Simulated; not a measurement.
# Calculated records

## The 1T-SiSe2 bilayer (AA) between two gates

The cell holds 6 atoms: 4 Se and 2 Si. Cell: a = 3.442 Å, b = 3.442 Å, c = 45.524 Å, α = 90.0°, β = 90.0°, γ = 120.0°. Regions: layer 1: 1T-SiSe2, 3 atoms (2 Se and 1 Si); layer 2: 1T-SiSe2, 3 atoms (2 Se and 1 Si). Vacuum lies along c.

```xyz
6
Lattice="3.4423 0.0000 0.0000 -1.7212 2.9811 0.0000 0.0000 0.0000 45.5238" Properties=species:S:1:pos:R:3
Se    1.7212    0.9937   18.3500
Si    0.0000    0.0000   19.7729
Se    0.0000    1.9874   21.1980
Se    1.7212    0.9937   24.3257
Si    0.0000    0.0000   25.7508
Se    0.0000    1.9874   27.1738
```

- method: plane-wave DFT, LDA, built-in PAW (and 1 further level or step)
- program: unnamed code
- settings of one run: cutoff 420 eV, 36×36×1 k-mesh, Fermi-Dirac occupations, smearing width 0.05 eV, 2 layers, stack 1T-SiSe2 bilayer (AA), gates two, alike, added electrons 0, PAW set soft 2, distance from the layer to a gate 5 Å
- cost: 12 runs, 22 min in all on 4 threads of Arm Neoverse V1, shared host (the runs of this entry)
- notes: The program’s warnings: xc potential rough in thin density. Spin-orbit coupling is left out.
- gap with uncharged gates: 0.305 eV
- gate voltage at 10×10¹³ holes per cm²: -3.82 V
- gate voltage at 10×10¹³ electrons per cm²: +3.77 V
- total capacitance near 6.5×10¹³ holes per cm²: 4.32 µF/cm²

Putting 10×10¹³ holes per cm² on the layer takes -3.82 V on the gates; how far the Fermi level moves against the bands is taken for single layers without spin and with an even electron count alone. Between the first holes and the first electrons the voltage runs over 0.91 V: the drop across the plates for that charge, plus the way of the Fermi level through the region of the 0.30 eV gap. The zero of the voltage lies where the smearing puts the uncharged Fermi level.

[Logs are printed without paths, hosts, clocks, repeated set-up lines and the standing remarks that a program may print on its own settings, such as how far it seeks lower states.]

[Hosts, paths, dates, database ids (printed as entryN), source tags and the programs' standing remarks are cut or masked in the printed files.]

[Maps of the electrostatic potential energy from the program leave out the sawtooth potential of an applied field or a dipole correction, so their vacuum need not be flat; planar profiles and work functions include it.]
